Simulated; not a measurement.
**Dielectric response of MgF2 (110) films**

Aim: the electronic and static ε of rutile MgF2 (110) from films of several thicknesses in a field.

Main program and level: unnamed code; plane-wave DFT, PBE, built-in PAW, in the first sound run; inputs show where later runs differ.

Most raw output is cut from this account.

**1. The starting structure**

The cell holds 12 atoms: 8 F and 4 Mg. Cell: a = 3.052 Å, b = 6.541 Å, c = 23.847 Å, α = 90.0°, β = 90.0°, γ = 90.0°. It derives from MgF2 (rutile MgF2). Vacuum lies along c.

**2. Relaxation, 12 atoms, units 2**

The structure is relaxed first, because levels and dipoles at a surface follow the positions of the outer atoms.

input.yaml

```yaml
crystal:
  lattice:
    - [3.052, 0.0, 0.0]
    - [0.0, 6.54073773, 0.0]
    - [0.0, 0.0, 23.847419527]
  atoms:
    - { symbol: F, position: [0.0, 0.5, 0.3773993236] }
    - { symbol: Mg, position: [0.0, 0.0, 0.4314313891] }
    - { symbol: Mg, position: [0.5, 0.5, 0.4314313891] }
    - { symbol: F, position: [0.5, 0.803, 0.4314313891] }
    - { symbol: F, position: [0.5, 0.197, 0.4314313891] }
    - { symbol: F, position: [0.0, 0.5, 0.4854634545] }
    - { symbol: F, position: [0.0, 0.0, 0.5145365455] }
    - { symbol: Mg, position: [0.0, 0.5, 0.5685686109] }
    - { symbol: Mg, position: [0.5, 0.0, 0.5685686109] }
    - { symbol: F, position: [0.5, 0.303, 0.5685686109] }
    - { symbol: F, position: [0.5, 0.697, 0.5685686109] }
    - { symbol: F, position: [0.0, 0.0, 0.6226006764] }
kpoints:
  mp_grid: { grid: [8, 4, 1] }
hamiltonian:
  xc: pbe
scf:
  occupations: { method: fixed }
  convergence: { dr2_threshold: 1.0e-09 }
efield:
  axis: 3
  dipole_correction: true
  ramp_position: 0.97
  ramp_width: 0.06
relax:
  f_tol: 0.003
  max_steps: 100
output:
  write_potential: true
  write_density: true
  volumetric_format: npy
```

Run with:

```sh
> dft run input.yaml --threads 4 --pin off --max-ram 16384MiB --backend cpu --events-out ev --progress --plain --runs-dir out
```

Wall time 53 s (4 threads of Arm Neoverse V1, shared host); peak memory 0.99 GiB.

The steps of the relaxation:

| step | energy less that of the first step (eV) | largest force component (eV/Å) |
| --- | --- | --- |
| 1 | 0.0000 | 1.4830 |
| 2 | -0.3403 | 1.4018 |
| 3 | -0.6655 | 0.2294 |
| 4 | -0.6876 | 0.0305 |
| 5 | -0.6882 | 0.0230 |
| 6 | -0.6882 | 0.0080 |
| 7 | -0.6882 | 0.0004 |

The run keeps the 4 symmetry operations that it works with, so distortions that break them were not tested.

The atoms that moved most (Å):

| atom | dx | dy | dz | length |
| --- | --- | --- | --- | --- |
| Mg9 | 0.000 | 0.000 | 0.358 | 0.358 |
| Mg3 | 0.000 | 0.000 | -0.358 | 0.358 |
| Mg2 | 0.000 | 0.000 | 0.216 | 0.216 |
| Mg8 | 0.000 | 0.000 | -0.216 | 0.216 |
| F1 | 0.000 | 0.000 | -0.197 | 0.197 |
| F12 | 0.000 | 0.000 | 0.197 | 0.197 |
| F6 | 0.000 | 0.000 | -0.161 | 0.161 |
| F7 | 0.000 | 0.000 | 0.161 | 0.161 |

Numbers from this step:

| Property | Result |
| --- | --- |
| gap on the k-mesh | 6.068 eV |
| dipole along the normal | 2.03e-7 e·Å |
| ionisation energy, upper face | 9.185 eV |
| electron affinity, upper face | 3.117 eV |

Running mean over 3.27 Å of the planar mean; the ramp of the sawtooth is left out. Electron's electrostatic potential energy less the highest filled level against z:

| z (Å) | electron's electrostatic potential energy less the highest filled level (eV) |
| --- | --- |
| 3.0 | 9.18 |
| 3.5 | 9.18 |
| 4.0 | 9.18 |
| 4.5 | 9.18 |
| 5.0 | 9.18 |
| 5.5 | 9.18 |
| 6.0 | 9.17 |
| 6.5 | 9.12 |
| 7.0 | 8.75 |
| 7.5 | 7.98 |
| 8.0 | 6.91 |
| 8.5 | 4.61 |
| 9.0 | 2.06 |
| 9.5 | 0.604 |
| 10.0 | -0.241 |
| 10.5 | -0.375 |
| 11.0 | -0.458 |
| 11.5 | -0.249 |
| 12.0 | -0.00352 |
| 12.5 | -0.398 |
| 13.0 | -0.416 |
| 13.5 | -0.375 |
| 14.0 | -0.0575 |
| 14.5 | 0.964 |
| 15.0 | 2.74 |
| 15.5 | 5.44 |
| 16.0 | 7.32 |
| 16.5 | 8.24 |
| 17.0 | 8.92 |
| 17.5 | 9.15 |
| 18.0 | 9.18 |
| 18.5 | 9.18 |
| 19.0 | 9.18 |
| 19.5 | 9.18 |
| 20.0 | 9.18 |
| 20.5 | 9.18 |

The relaxation took 7 steps and lowered the energy by 0.69 eV; the largest force on the free atoms ends at 4.3e-4 eV/Å.

The gap is 6.07 eV, with the valence edge 9.18 eV and the conduction edge 3.12 eV under the upper vacuum level.

**3. Single point on the relaxed film, 12 atoms, units 2**

The film was relaxed beforehand; a single point on the relaxed positions gives its levels and potential.

input.yaml

```yaml
crystal:
  lattice:
    - [3.052, 0.0, 0.0]
    - [0.0, 6.54073773, 0.0]
    - [0.0, 0.0, 23.847419527]
  atoms:
    - { symbol: F, position: [0.0, 0.5, 0.3691221339] }
    - { symbol: Mg, position: [0.0, 0.0, 0.4404703984] }
    - { symbol: Mg, position: [0.5, 0.5, 0.4164355042] }
    - { symbol: F, position: [0.5, 0.8108967751, 0.4267692121] }
    - { symbol: F, position: [0.5, 0.1891032249, 0.4267692121] }
    - { symbol: F, position: [0.0, 0.5, 0.4787082809] }
    - { symbol: F, position: [0.0, 0.0, 0.5212917188] }
    - { symbol: Mg, position: [0.0, 0.5, 0.5595296018] }
    - { symbol: Mg, position: [0.5, 0.0, 0.5835644959] }
    - { symbol: F, position: [0.5, 0.3108967748, 0.5732307879] }
    - { symbol: F, position: [0.5, 0.6891032252, 0.5732307879] }
    - { symbol: F, position: [0.0, 0.0, 0.630877866] }
kpoints:
  mp_grid: { grid: [8, 4, 1] }
hamiltonian:
  xc: pbe
scf:
  occupations: { method: fixed }
  convergence: { dr2_threshold: 1.0e-09 }
efield:
  axis: 3
  dipole_correction: true
  ramp_position: 0.97
  ramp_width: 0.06
output:
  eigenvalues: true
  write_potential: true
  write_density: true
  volumetric_format: npy
```

Wall time 13 s (4 threads); peak memory 1.1 GiB.

Numbers from this step:

```yaml
dipole_along_the_normal: -2.69e-5 e·Å
electron_affinity_upper_face: 3.116 eV
```

Running mean over 3.27 Å of the planar mean; the ramp of the sawtooth is left out. Table of electron's electrostatic potential energy less the highest filled level by z:

| z (Å) | electron's electrostatic potential energy less the highest filled level (eV) |
| --- | --- |
| 3 | 9.18 |
| 4 | 9.18 |
| 5 | 9.18 |
| 6 | 9.17 |
| 7 | 8.75 |
| 8 | 6.91 |
| 9 | 2.06 |
| 10 | -0.241 |
| 11 | -0.458 |
| 12 | -0.00359 |
| 13 | -0.416 |
| 14 | -0.0575 |
| 15 | 2.74 |
| 16 | 7.32 |
| 17 | 8.92 |
| 18 | 9.18 |
| 19 | 9.18 |
| 20 | 9.18 |

The gap is 6.07 eV, with the valence edge 9.18 eV and the conduction edge 3.12 eV under the upper vacuum level.

**4. Single point, 12 atoms, units 2, field 0.05 V/Å**

A sawtooth potential applies the field, turning back in the middle of the vacuum. With the dipole correction the typed value is the field outside the slab. The induced dipole is small, so the SCF threshold is tight.

input.yaml: that of step 3 with these lines changed.

```diff
@@ -24,3 +24,3 @@
   occupations: { method: fixed }
-  convergence: { dr2_threshold: 1.0e-09 }
+  convergence: { dr2_threshold: 1.0e-10 }
 efield:
@@ -30,4 +30,4 @@
   ramp_width: 0.06
+  amplitude: 0.05
 output:
-  eigenvalues: true
   write_potential: true
```

It took 14 s on 4 threads; peak memory 1.1 GiB.

Numbers from this step:

```yaml
gap_on_the_k_mesh: 5.992 eV
dipole_along_the_normal: 0.02011 e·Å
```

The dipole is 0.0201 e·Å, and the gap on the mesh 5.992 eV.

**5. Atoms held, 12 atoms, units 2, field -0.05 V/Å**

input.yaml: that of step 4 with these lines changed.

```diff
@@ -30,3 +30,3 @@
   ramp_width: 0.06
-  amplitude: 0.05
+  amplitude: -0.05
 output:
```

Run time: 14 s. Hardware: 4 threads; peak memory 1.1 GiB; 55 s of CPU time.

The dipole is -0.0202 e·Å, and the gap on the mesh 5.992 eV.

**6. Response with the atoms held, 12 atoms, units 2**

This step: plane-wave DFT, PBE, built-in PAW; response to a field along the normal, atoms held.

The two fields give this film's response with the atoms held: the electronic part.

This step gave:

```yaml
equivalent_conductor_thickness_p_eps_0ae: 3.651 Å
distance_between_the_outer_atoms: 6.242 Å
thickness: 6.541 Å
```

Local field over the applied field, running mean. From the potentials at -0.05 and 0.05 V/Å; running mean over 3.27 Å, taken twice. Local field over applied field against z:

| z (Å) | local field over applied field |
| --- | --- |
| 3.88 | 0.987 |
| 4.32 | 0.999 |
| 4.77 | 0.997 |
| 5.22 | 0.992 |
| 5.66 | 0.982 |
| 5.96 | 0.972 |
| 6.41 | 0.949 |
| 6.86 | 0.916 |
| 7.30 | 0.873 |
| 7.75 | 0.821 |
| 8.20 | 0.764 |
| 8.64 | 0.705 |
| 9.09 | 0.649 |
| 9.54 | 0.600 |
| 9.84 | 0.573 |
| 10.28 | 0.541 |
| 10.73 | 0.519 |
| 11.18 | 0.505 |
| 11.63 | 0.499 |
| 12.07 | 0.498 |
| 12.52 | 0.503 |
| 12.97 | 0.513 |
| 13.41 | 0.532 |
| 13.86 | 0.561 |
| 14.16 | 0.586 |
| 14.61 | 0.632 |
| 15.05 | 0.686 |
| 15.50 | 0.744 |
| 15.95 | 0.803 |
| 16.40 | 0.857 |
| 16.84 | 0.903 |
| 17.29 | 0.939 |
| 17.74 | 0.965 |
| 18.03 | 0.977 |
| 18.48 | 0.990 |
| 18.93 | 0.996 |
| 19.38 | 0.999 |
| 19.82 | 0.999 |

The induced electron density oscillates, so the rows of the table below give means over windows of 1.34 Å about each position, cut where the curve ends. Its maxima inside the range that stand out by 2 % of the span (Å: e/Å³ per V/Å): 8.2: 0.00179, 8.9: 0.00151, 9.5: 0.00122, 10.3: 5.3e-4, 11.6: 9.3e-4, 13.0: 0.00106, 13.9: 4.3e-4, 14.5: -0.00109, 15.2: -7.2e-4. Its minima: 8.6: 7.2e-4, 9.4: 0.00109, 10.0: -4.3e-4, 10.9: -0.00106, 12.2: -9.3e-4, 13.6: -5.4e-4, 14.3: -0.00122, 14.9: -0.00151, 15.6: -0.00179.

Electrons, planar mean, per unit field. Induced electron density against z; means over each step:

z (Å), induced electron density (e/Å³ per V/Å) and a bar from the least value:
```
     4.55    0.00000 ###############
     5.89    0.00002 ###############
     7.23    0.00047 ####################
     8.57    0.00135 ##############################
     9.91    0.00050 #####################
    11.25   -0.00030 ############
    12.59    0.00030 ##################
    13.93   -0.00048 ##########
    15.27   -0.00135 
    16.61   -0.00049 ##########
    17.95   -0.00002 ###############
    19.29    0.00000 ###############
```

By hand: between -0.05 and 0.05 V/Å the dipole changes by 0.04027 e·Å, a slope of 0.4027 e·Å²/V. A perfect conductor of thickness t has p = ε₀AEt, so t = 180.95 × 0.4027 / 19.962 = 3.65 Å (e/ε₀ = 180.95 V·Å, A in Å²).

The induced dipole is that of a conductor 3.65 Å thick.

**7. Relaxing in the field, 12 atoms, field 0.05 V/Å**

This step: plane-wave DFT, PBE, built-in PAW.

Now the atoms may follow the field. A weak field makes forces of meV/Å to tens of meV/Å, so the force tolerance is set well below the usual one.

input.yaml: that of step 5 with these lines changed.

```diff
@@ -30,3 +30,6 @@
   ramp_width: 0.06
-  amplitude: -0.05
+  amplitude: 0.05
+relax:
+  f_tol: 0.0006
+  max_steps: 70
 output:
```

The job ended after 37 s (4 threads; peak memory 0.97 GiB; 2.4 min of CPU time).

No atom moved by 0.005 Å in the relaxation.

Numbers from this step:

* gap on the k-mesh: 6.047 eV
* dipole along the normal: 0.03210 e·Å

The relaxation took 5 steps and lowered the energy by 3.0e-4 eV; the largest force on the free atoms ends at 9.7e-5 eV/Å.

The dipole is 0.0321 e·Å, and the gap on the mesh 6.047 eV.

**8. Relaxing in the field, 12 atoms, field -0.05 V/Å**

The opposite sign, again from the field-free geometry; the difference of the two cancels what relaxes without a field.

input.yaml: that of step 7 with these lines changed.

```diff
@@ -30,3 +30,3 @@
   ramp_width: 0.06
-  amplitude: 0.05
+  amplitude: -0.05
 relax:
```

Wall time 37 s (4 threads); peak memory 0.96 GiB; 2.4 min of CPU time.

No atom moved by 0.005 Å in the relaxation.

The relaxation took 5 steps and lowered the energy by 3.0e-4 eV; the largest force on the free atoms ends at 9.6e-5 eV/Å.

The dipole is -0.0321 e·Å, and the gap on the mesh 6.047 eV.

**9. Response with the atoms relaxed, 12 atoms, units 2**

This step: plane-wave DFT, PBE, built-in PAW; response to a field along the normal, atoms relaxed.

The two relaxed runs give the static response.

This step gave:

```
equivalent conductor thickness p/(ε₀AE) : 5.820 Å
```

Local field over the applied field, running mean. From the potentials at -0.05 and 0.05 V/Å; running mean over 3.27 Å, taken twice. Table of local field over applied field by z:

| z (Å) | local field over applied field |
| --- | --- |
| 4.0 | 0.997 |
| 4.5 | 0.999 |
| 5.0 | 0.995 |
| 5.5 | 0.986 |
| 6.0 | 0.973 |
| 6.5 | 0.942 |
| 7.0 | 0.880 |
| 7.5 | 0.797 |
| 8.0 | 0.683 |
| 8.5 | 0.568 |
| 9.0 | 0.451 |
| 9.5 | 0.339 |
| 10.0 | 0.266 |
| 10.5 | 0.213 |
| 11.0 | 0.191 |
| 11.5 | 0.184 |
| 12.0 | 0.180 |
| 12.5 | 0.187 |
| 13.0 | 0.191 |
| 13.5 | 0.227 |
| 14.0 | 0.287 |
| 14.5 | 0.370 |
| 15.0 | 0.487 |
| 15.5 | 0.603 |
| 16.0 | 0.720 |
| 16.5 | 0.825 |
| 17.0 | 0.901 |
| 17.5 | 0.956 |
| 18.0 | 0.977 |
| 18.5 | 0.989 |
| 19.0 | 0.996 |
| 19.5 | 0.999 |

The induced dipole is that of a conductor 5.82 Å thick.

**10. Relaxation, 18 atoms, units 3**

This step: plane-wave DFT, PBE, built-in PAW.

System of this step: MgF2 (110), 3 units. The cell holds 18 atoms: 12 F and 6 Mg. Cell: a = 3.052 Å, b = 6.541 Å, c = 27.118 Å, α = 90.0°, β = 90.0°, γ = 90.0°. It derives from MgF2 (rutile MgF2). Vacuum lies along c.

The next thickness, treated alike, so that differences show the interior and the faces cancel.

input.yaml

```yaml
crystal:
  lattice:
    - [3.052, 0.0, 0.0]
    - [0.0, 6.54073773, 0.0]
    - [0.0, 0.0, 27.11778839]
  atoms:
    - { symbol: F, position: [0.0, 0.5, 0.331885472] }
    - { symbol: Mg, position: [0.0, 0.0, 0.3794013429] }
    - { symbol: Mg, position: [0.5, 0.5, 0.3794013429] }
    - { symbol: F, position: [0.5, 0.803, 0.3794013429] }
    - { symbol: F, position: [0.5, 0.197, 0.3794013429] }
    - { symbol: F, position: [0.0, 0.5, 0.4269172138] }
    - { symbol: F, position: [0.0, 0.0, 0.4524841291] }
    - { symbol: Mg, position: [0.0, 0.5, 0.5] }
    - { symbol: Mg, position: [0.5, 0.0, 0.5] }
    - { symbol: F, position: [0.5, 0.303, 0.5] }
    - { symbol: F, position: [0.5, 0.697, 0.5] }
    - { symbol: F, position: [0.0, 0.0, 0.5475158709] }
    - { symbol: F, position: [0.0, 0.5, 0.5730827862] }
    - { symbol: Mg, position: [0.0, 0.0, 0.6205986571] }
    - { symbol: Mg, position: [0.5, 0.5, 0.6205986571] }
    - { symbol: F, position: [0.5, 0.803, 0.6205986571] }
    - { symbol: F, position: [0.5, 0.197, 0.6205986571] }
    - { symbol: F, position: [0.0, 0.5, 0.668114528] }
kpoints:
  mp_grid: { grid: [8, 4, 1] }
hamiltonian:
  xc: pbe
scf:
  occupations: { method: fixed }
  convergence: { dr2_threshold: 1.0e-09 }
efield:
  axis: 3
  dipole_correction: true
  ramp_position: 0.97
  ramp_width: 0.06
relax:
  f_tol: 0.003
  max_steps: 100
output:
  write_potential: true
  write_density: true
  volumetric_format: npy
```

Wall time 91 s (4 threads); peak memory 1.4 GiB.

Step by step:

| step | energy less that of the first step (eV) | largest force component (eV/Å) |
| --- | --- | --- |
| 1 | 0.0000 | 1.3972 |
| 2 | -0.2727 | 1.1838 |
| 3 | -0.5030 | 0.2351 |
| 4 | -0.5144 | 0.0314 |
| 5 | -0.5147 | 0.0099 |
| 6 | -0.5147 | 0.0008 |

Forces are held to the 4 operations that the run works with; a distortion that breaks them can't arise in this run.

The atoms that moved most (Å):

| atom | dx | dy | dz | length |
| --- | --- | --- | --- | --- |
| Mg3 | 0.000 | 0.000 | -0.228 | 0.228 |
| Mg15 | 0.000 | 0.000 | 0.228 | 0.228 |
| F16 | 0.000 | 0.059 | 0.196 | 0.205 |
| F17 | 0.000 | -0.059 | 0.196 | 0.205 |
| F4 | 0.000 | 0.059 | -0.196 | 0.205 |
| F5 | 0.000 | -0.059 | -0.196 | 0.205 |
| F1 | 0.000 | 0.000 | -0.090 | 0.090 |
| F18 | 0.000 | 0.000 | 0.090 | 0.090 |

The relaxation took 6 steps and lowered the energy by 0.51 eV; the largest force on the free atoms ends at 8.4e-4 eV/Å.

The gap is 5.86 eV, with the valence edge 8.80 eV and the conduction edge 2.94 eV under the upper vacuum level.

**11. The relaxed film, single point, 18 atoms, units 3**

input.yaml

```yaml
crystal:
  lattice:
    - [3.052, 0.0, 0.0]
    - [0.0, 6.54073773, 0.0]
    - [0.0, 0.0, 27.11778839]
  atoms:
    - { symbol: F, position: [0.0, 0.5, 0.3285640044] }
    - { symbol: Mg, position: [0.0, 0.0, 0.3801309852] }
    - { symbol: Mg, position: [0.5, 0.5, 0.3709760843] }
    - { symbol: F, position: [0.5, 0.8119742058, 0.3721630629] }
    - { symbol: F, position: [0.5, 0.1880257942, 0.3721630629] }
    - { symbol: F, position: [0.0, 0.5, 0.424923574] }
    - { symbol: F, position: [0.0, 0.0, 0.4518553228] }
    - { symbol: Mg, position: [0.0, 0.5, 0.4999999997] }
    - { symbol: Mg, position: [0.5, 0.0, 0.5000000003] }
    - { symbol: F, position: [0.5, 0.3005869463, 0.4999999994] }
    - { symbol: F, position: [0.5, 0.6994130537, 0.4999999994] }
    - { symbol: F, position: [0.0, 0.0, 0.548144678] }
    - { symbol: F, position: [0.0, 0.5, 0.5750764254] }
    - { symbol: Mg, position: [0.0, 0.0, 0.6198690156] }
    - { symbol: Mg, position: [0.5, 0.5, 0.6290239156] }
    - { symbol: F, position: [0.5, 0.8119742058, 0.6278369375] }
    - { symbol: F, position: [0.5, 0.1880257942, 0.6278369375] }
    - { symbol: F, position: [0.0, 0.5, 0.6714359953] }
kpoints:
  mp_grid: { grid: [8, 4, 1] }
hamiltonian:
  xc: pbe
scf:
  occupations: { method: fixed }
  convergence: { dr2_threshold: 1.0e-09 }
efield:
  axis: 3
  dipole_correction: true
  ramp_position: 0.97
  ramp_width: 0.06
output:
  eigenvalues: true
  write_potential: true
  write_density: true
  volumetric_format: npy
  elf: true
```

Elapsed: 26 s, on 4 threads; peak memory 1.6 GiB.

The gap is 5.86 eV, with the valence edge 8.80 eV and the conduction edge 2.94 eV under the upper vacuum level.

**12. Single point, 18 atoms, units 3, field 0.05 V/Å**

input.yaml: that of step 11 with these lines changed.

```diff
@@ -30,3 +30,3 @@
   occupations: { method: fixed }
-  convergence: { dr2_threshold: 1.0e-09 }
+  convergence: { dr2_threshold: 1.0e-10 }
 efield:
@@ -36,4 +36,4 @@
   ramp_width: 0.06
+  amplitude: 0.05
 output:
-  eigenvalues: true
   write_potential: true
@@ -41,2 +41 @@
   volumetric_format: npy
-  elf: true
```

Wall time 28 s (4 threads); peak memory 1.6 GiB; 1.9 min of CPU time.

The dipole is 0.0292 e·Å, and the gap on the mesh 5.728 eV.

**13. Atoms held, 18 atoms, units 3, field -0.05 V/Å**

input.yaml: that of step 12 with these lines changed.

```diff
@@ -36,3 +36,3 @@
   ramp_width: 0.06
-  amplitude: 0.05
+  amplitude: -0.05
 output:
```

The job ended after 28 s (4 threads; peak memory 1.6 GiB; 1.9 min of CPU time).

The dipole is -0.0292 e·Å, and the gap on the mesh 5.728 eV.

**14. Response with the atoms held, 18 atoms, units 3**

This step: plane-wave DFT, PBE, built-in PAW; response to a field along the normal, atoms held.

Local field over the applied field, running mean. From the potentials at -0.05 and 0.05 V/Å; running mean over 3.27 Å, taken twice. Table of local field over applied field by z:

z (Å), local field over applied field and a bar from the least value:
```
      4.0      0.989 #############################
      4.5      0.999 ##############################
      5.0      0.996 ##############################
      5.5      0.988 #############################
      6.0      0.972 ############################
      6.5      0.946 ###########################
      7.0      0.905 ########################
      7.5      0.852 #####################
      8.0      0.790 ##################
      8.5      0.723 ##############
      9.0      0.658 ##########
      9.5      0.600 ######
     10.0      0.556 ####
     10.5      0.527 ##
     11.0      0.509 #
     11.5      0.500 
     12.0      0.497 
     12.5      0.498 
     13.0      0.499 
     13.5      0.499 
     14.0      0.499 
     14.5      0.498 
     15.0      0.497 
     15.5      0.498 
     16.0      0.506 #
     16.5      0.522 ##
     17.0      0.548 ###
     17.5      0.588 #####
     18.0      0.643 #########
     18.5      0.708 #############
     19.0      0.775 #################
     19.5      0.838 ####################
     20.0      0.894 ########################
     20.5      0.937 ##########################
     21.0      0.967 ############################
     21.5      0.985 #############################
     22.0      0.995 ##############################
     22.5      0.998 ##############################
     23.0      0.998 ##############################
```

The induced dipole is that of a conductor 5.29 Å thick.

[end of part 1 of 3]

[Logs are printed without paths, hosts, clocks, repeated set-up lines and the standing remarks that a program may print on its own settings, such as how far it seeks lower states.]

[Hosts, paths, dates, database ids (printed as entryN), source tags and the programs' standing remarks are cut or masked in the printed files.]

[Maps of the electrostatic potential energy from the program leave out the sawtooth potential of an applied field or a dipole correction, so their vacuum need not be flat; planar profiles and work functions include it.]
